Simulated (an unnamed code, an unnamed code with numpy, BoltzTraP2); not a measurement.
# CsTlF2 (invented, alpha-NaFeO2 type): band edges, effective masses and transport, part 3 of 4

Wanted: the gap, valleys, effective masses and constant-relaxation-time transport of CsTlF2 (invented, alpha-NaFeO2 type).

unnamed code; DFT PBE, scalar-relativistic, plane waves, PAW.

So far. Step 5 (Bands over the whole zone): The path shows an indirect gap of 3.62 eV (valence top between T and H2, conduction bottom at T). The least direct gap is 3.91 eV. Step 8 (Curvature at the band edges): The refined gap is 3.611 eV, 17 meV under the value on the ground-state mesh, which misses an extremum. Spin–orbit coupling is left out, and with these heavy atoms it can move the edges and change the masses.

**9. Transport from the interpolated bands**

Boltzmann transport with one relaxation time: doping only moves the chemical potential, and τ drops out of the Seebeck and Hall coefficients.

This step: DFT PBE, scalar-relativistic, plane waves, PAW (unnamed code with numpy post-processing).

Numbers from this step:

| Quantity | Value |
| --- | --- |
| hole density-of-states mass at 300 K | 10.4 m_e, all valleys |
| electron density-of-states mass at 300 K | 0.466 m_e, all valleys; rough where light |
| gap used | 3.611 eV |

Rigid bands, constant relaxation time; rows that the mesh does not resolve are left out; y agrees with x. Transport, by row, the first 40 of 48 rows:

```
T (K)  doping (cm^-3, + holes)  mu - E_VBM (eV)  S x (uV/K)  S z (uV/K)  sigma/tau x (1/(Ω m s))  sigma/tau z (1/(Ω m s))  kappa_e/tau x (W/(m K s))  kappa_e/tau z (W/(m K s))  S² sigma/tau x (W/(m K² s))  S² sigma/tau z (W/(m K² s))  R_H, B along z (cm³/C)  Lorenz number (1e-8 V²/K²)  conductivity mass (m_e)  minority/majority carriers  mean S with tau ~ 1/DOS (uV/K)
  300                 -1.00e21            4.057       -46.1       -33.9                  4.63e19                  4.36e19                    3.32e14                    3.11e14                      9.82e10                      5.01e10                -0.00593                        2.39                    0.621                    5.80e-69                           -15.6
  300                 -3.00e20            3.905       -62.7       -47.1                  1.39e19                  1.80e19                    1.15e14                    1.38e14                      5.47e10                      4.01e10                 -0.0205                        2.68                    0.554                    6.90e-66                            20.4
  300                 -1.00e20            3.768       -67.5         -65                  4.90e18                  7.02e18                    3.44e13                    4.83e13                      2.23e10                      2.97e10                 -0.0625                        2.32                    0.503                    4.10e-63                           -38.5
  300                 -3.00e19            3.676      -130.6      -128.3                  1.50e18                  2.21e18                    9.40e12                    1.36e13                      2.56e10                      3.64e10                  -0.208                        2.07                    0.486                    4.90e-61                           -94.7
  300                 -1.00e19            3.628      -208.4      -207.2                  5.06e17                  7.49e17                    2.99e12                    4.32e12                      2.20e10                      3.21e10                  -0.624                        1.95                     0.48                    9.50e-60                            -165
  300                 -3.00e18            3.589        -305      -304.5                  1.53e17                  2.26e17                    8.77e11                    1.27e12                      1.42e10                      2.09e10                   -2.08                        1.89                    0.477                    1.40e-58                          -257.5
  300                 -1.00e18            3.559      -397.5      -397.2                  5.10e16                  7.54e16                    2.90e11                    4.19e11                       8.06e9                      1.19e10                   -6.24                        1.88                    0.476                    1.40e-57                          -348.6
  300                 -1.00e17            3.498      -594.9      -594.7                  5.11e15                  7.55e15                    2.89e10                    4.17e10                       1.81e9                       2.67e9                   -62.4                        1.87                    0.476                    1.40e-55                          -545.3
  300                  1.00e17           0.2335       970.9       949.7                  1.04e15                  4.48e14                     3.99e9                     1.37e9                       9.76e8                       4.04e8                    41.8                        1.24                     3.36                    1.40e-55                           934.6
  300                  1.00e18            0.174       772.4       751.3                  1.04e16                  4.48e15                    3.99e10                    1.37e10                       6.18e9                       2.53e9                    4.18                        1.24                     3.36                    1.40e-57                           736.2
  300                  3.00e18           0.1456       677.8       656.7                  3.11e16                  1.34e16                    1.20e11                    4.12e10                      1.43e10                       5.79e9                    1.39                        1.24                     3.36                    1.60e-58                           641.5
  300                  1.00e19           0.1144       574.1       552.9                  1.04e17                  4.47e16                    3.99e11                    1.37e11                      3.41e10                      1.37e10                   0.417                        1.24                     3.36                    1.40e-59                           537.9
  300                  3.00e19           0.0858       479.5       458.3                  3.10e17                  1.34e17                    1.20e12                    4.11e11                      7.13e10                      2.81e10                   0.139                        1.24                     3.36                    1.60e-60                           443.6
  300                  1.00e20           0.0539       376.1       354.8                  1.03e18                  4.42e17                    3.98e12                    1.37e12                      1.46e11                      5.56e10                  0.0412                        1.24                     3.38                    1.40e-61                           341.1
  300                  3.00e20           0.0235       282.5       260.7                  3.04e18                  1.29e18                    1.19e13                    4.06e12                      2.43e11                      8.77e10                  0.0133                        1.26                     3.44                    1.40e-62                           249.8
  300                  1.00e21          -0.0145       181.8       158.6                  9.67e18                  3.91e18                    3.91e13                    1.31e13                      3.19e11                      9.84e10                 0.00353                        1.31                     3.64                    9.80e-64                           156.8
  600                 -1.00e21            4.045         -87       -63.6                  4.56e19                  4.20e19                    6.43e14                    5.63e14                      3.45e11                      1.70e11                -0.00593                        2.31                    0.635                    2.40e-34                           -18.7
  600                 -3.00e20            3.878      -120.3         -93                  1.40e19                  1.70e19                    2.38e14                    2.53e14                      2.02e11                      1.47e11                 -0.0204                         2.7                    0.565                    2.00e-32                            -8.3
  600                 -1.00e20            3.747      -146.2      -130.9                  4.81e18                  6.62e18                    7.96e13                    9.22e13                      1.03e11                      1.13e11                 -0.0621                        2.58                    0.521                    7.40e-31                           -71.2
  600                 -3.00e19            3.643      -219.7      -209.6                  1.47e18                  2.10e18                    2.15e13                    2.63e13                      7.11e10                      9.23e10                  -0.208                        2.29                    0.503                    1.90e-29                            -156
  600                 -1.00e19            3.573      -305.4      -296.7                  4.94e17                  7.11e17                    6.88e12                    8.55e12                      4.61e10                      6.26e10                  -0.624                        2.19                    0.497                    2.20e-28                          -242.5
  600                 -3.00e18            3.506      -405.9      -397.8                  1.49e17                  2.14e17                    2.03e12                    2.54e12                      2.45e10                      3.39e10                   -2.08                        2.15                    0.496                    2.70e-27                          -342.9
  600                 -1.00e18            3.448      -499.7      -491.6                  4.96e16                  7.16e16                    6.74e11                    8.44e11                      1.24e10                      1.73e10                   -6.24                        2.14                    0.495                    2.50e-26                          -436.6
  600                 -1.00e17            3.328      -697.7      -689.7                  4.96e15                  7.16e15                    6.73e10                    8.43e10                       2.42e9                       3.41e9                   -62.4                        2.13                    0.495                    2.50e-24                          -634.5
  600                  1.00e17           0.5177        1021        1000                  8.00e14                  2.89e14                     4.42e9                     1.45e9                       8.35e8                       2.89e8                    25.1                       0.907                     4.47                    2.50e-24                            1022
  600                  1.00e18           0.3987       822.9       801.7                  8.00e15                  2.89e15                    4.42e10                    1.45e10                       5.42e9                       1.86e9                    2.51                       0.907                     4.47                    2.50e-26                           823.7
  600                  3.00e18           0.3418       728.2         707                  2.40e16                  8.67e15                    1.33e11                    4.34e10                      1.27e10                       4.33e9                   0.837                       0.907                     4.48                    2.80e-27                           729.1
  600                  1.00e19           0.2795       624.4       603.2                  8.00e16                  2.89e16                    4.42e11                    1.45e11                      3.12e10                      1.05e10                   0.251                       0.908                     4.48                    2.50e-28                           625.4
  600                  3.00e19           0.2225       529.8       508.6                  2.40e17                  8.65e16                    1.33e12                    4.34e11                      6.73e10                      2.24e10                  0.0832                       0.909                     4.48                    2.70e-29                           530.8
  600                  1.00e20           0.1597       425.9       404.7                  7.96e17                  2.86e17                    4.42e12                    1.45e12                      1.44e11                      4.69e10                  0.0246                       0.912                      4.5                    2.40e-30                           427.5
  600                  3.00e20           0.1011       331.1       309.9                  2.36e18                  8.43e17                    1.33e13                    4.35e12                      2.59e11                      8.10e10                 0.00786                       0.923                     4.55                    2.60e-31                             334
  600                  1.00e21           0.0326       226.6       205.4                  7.61e18                  2.63e18                    4.42e13                    1.46e13                      3.91e11                      1.11e11                 0.00199                       0.962                     4.73                    2.10e-32                           234.3
  900                 -1.00e21            4.022      -121.4       -88.2                  4.46e19                  3.94e19                    9.13e14                    7.22e14                      6.57e11                      3.07e11                -0.00594                         2.2                    0.657                    1.10e-22                           -22.7
  900                 -3.00e20            3.841      -172.3      -135.3                  1.38e19                  1.55e19                    3.40e14                    3.18e14                      4.11e11                      2.84e11                 -0.0202                        2.57                    0.587                    3.70e-21                           -41.5
  900                 -1.00e20            3.705      -223.1      -191.4                  4.72e18                  5.95e18                    1.24e14                    1.22e14                      2.35e11                      2.18e11                 -0.0615                        2.67                    0.549                    6.40e-20                          -108.9
  900                 -3.00e19            3.585      -304.6      -277.1                  1.44e18                  1.89e18                    3.72e13                    3.73e13                      1.33e11                      1.45e11                  -0.206                        2.61                    0.532                    1.00e-18                            -201
  900                 -1.00e19            3.491      -392.2      -366.3                  4.81e17                  6.42e17                    1.23e13                    1.24e13                      7.40e10                      8.61e10                  -0.619                        2.57                    0.527                    1.00e-17                          -291.7
  900                 -3.00e18            3.394      -493.5      -468.1                  1.45e17                  1.94e17                    3.68e12                    3.73e12                      3.52e10                      4.24e10                   -2.06                        2.55                    0.525                    1.20e-16                          -393.9
  900                 -1.00e18            3.308      -587.4      -562.2                  4.82e16                  6.46e16                    1.23e12                    1.24e12                      1.66e10                      2.04e10                    -6.2                        2.55                    0.525                    1.10e-15                          -488.2
  900                 -1.00e17            3.129      -785.5      -760.3                  4.82e15                  6.47e15                    1.23e11                    1.24e11                       2.98e9                       3.74e9                     -62                        2.55                    0.525                    1.10e-13                          -686.4
```

Mean of the diagonal. Seebeck coefficient against p-type doping:

```
p-type doping (cm^-3)  300 K (μV/K)  600 K (μV/K)  900 K (μV/K)
               1.0e17           964          1014          1036
               1.0e18           765           816           838
               3.0e18           671           721           743
               1.0e19           567           617           640
               3.0e19           472           523           545
               1.0e20           369           419           441
               3.0e20           275           324           346
               1.0e21           174           220           241
```

The density of states has structure finer than the step of the table below, so its rows give means over 0.2 eV, whole bins alone (the curve runs from -1.5 to 5.1 eV). Peaks (eV: height): -1.18: 16.9, -0.06: 6.87, 4.78: 4.50.

Density of states against energy, zero at the valence-band maximum; means over each step:

energy (eV), density of states (states/eV/cell) and a bar:
```
     -1.4       14.4 ############################
     -1.2       15.4 ##############################
     -1.0        1.8 ####
     -0.8        0.0 
     -0.6        0.5 #
     -0.4        2.4 #####
     -0.2        4.4 #########
      0.0        2.7 #####
      0.2        0.0 
      0.4        0.0 
      0.6        0.0 
      0.8        0.0 
      1.0        0.0 
      1.2        0.0 
      1.4        0.0 
      1.6        0.0 
      1.8        0.0 
      2.0        0.0 
      2.2        0.0 
      2.4        0.0 
      2.6        0.0 
      2.8        0.0 
      3.0        0.0 
      3.2        0.0 
      3.4        0.0 
      3.6        0.0 
      3.8        0.1 
      4.0        0.5 #
      4.2        1.0 ##
      4.4        1.8 ###
      4.6        2.6 #####
      4.8        3.4 #######
      5.0        2.3 ####
```

Settings: bands on 18×18×18 points, 3248 star functions (5 a point), sums on 120×120×120; no shift of the gap.

The thermal density-of-states mass of electrons, 0.47 mₑ, agrees with 0.46 mₑ from the curvature and the valley count.

Measured cost of this study's runs, whether or not they are used above (unnamed code, PBE, CsTlF2, 4 atoms, k-mesh 6×6×6, cutoff 420 eV), all on 2 threads of Arm Neoverse V2, shared host:

| run | dense mesh | runs | wall time |
| --- | --- | --- | --- |
| SCF | – | 1 | 1.7 s |
| cell relaxation | – | 2 | 5.9 to 15 s each |
| SCF, dense-mesh levels and bands, from a saved state | 18×18×18 | 1 | 28 s |
| SCF and states at listed k-points, from a saved state | – | 3 | 2.8 to 11 s each |

(Continued in part 4 of 4.)

[Launcher and loader lines and one remark on files are left out of these logs.]

[Logs are printed without paths, hosts, clocks, repeated set-up lines and the standing remarks that a program may print on its own settings, such as how far it seeks lower states.]

[Hosts, paths, dates, database ids (printed as entryN), source tags and the programs' standing remarks are cut or masked in the printed files.]
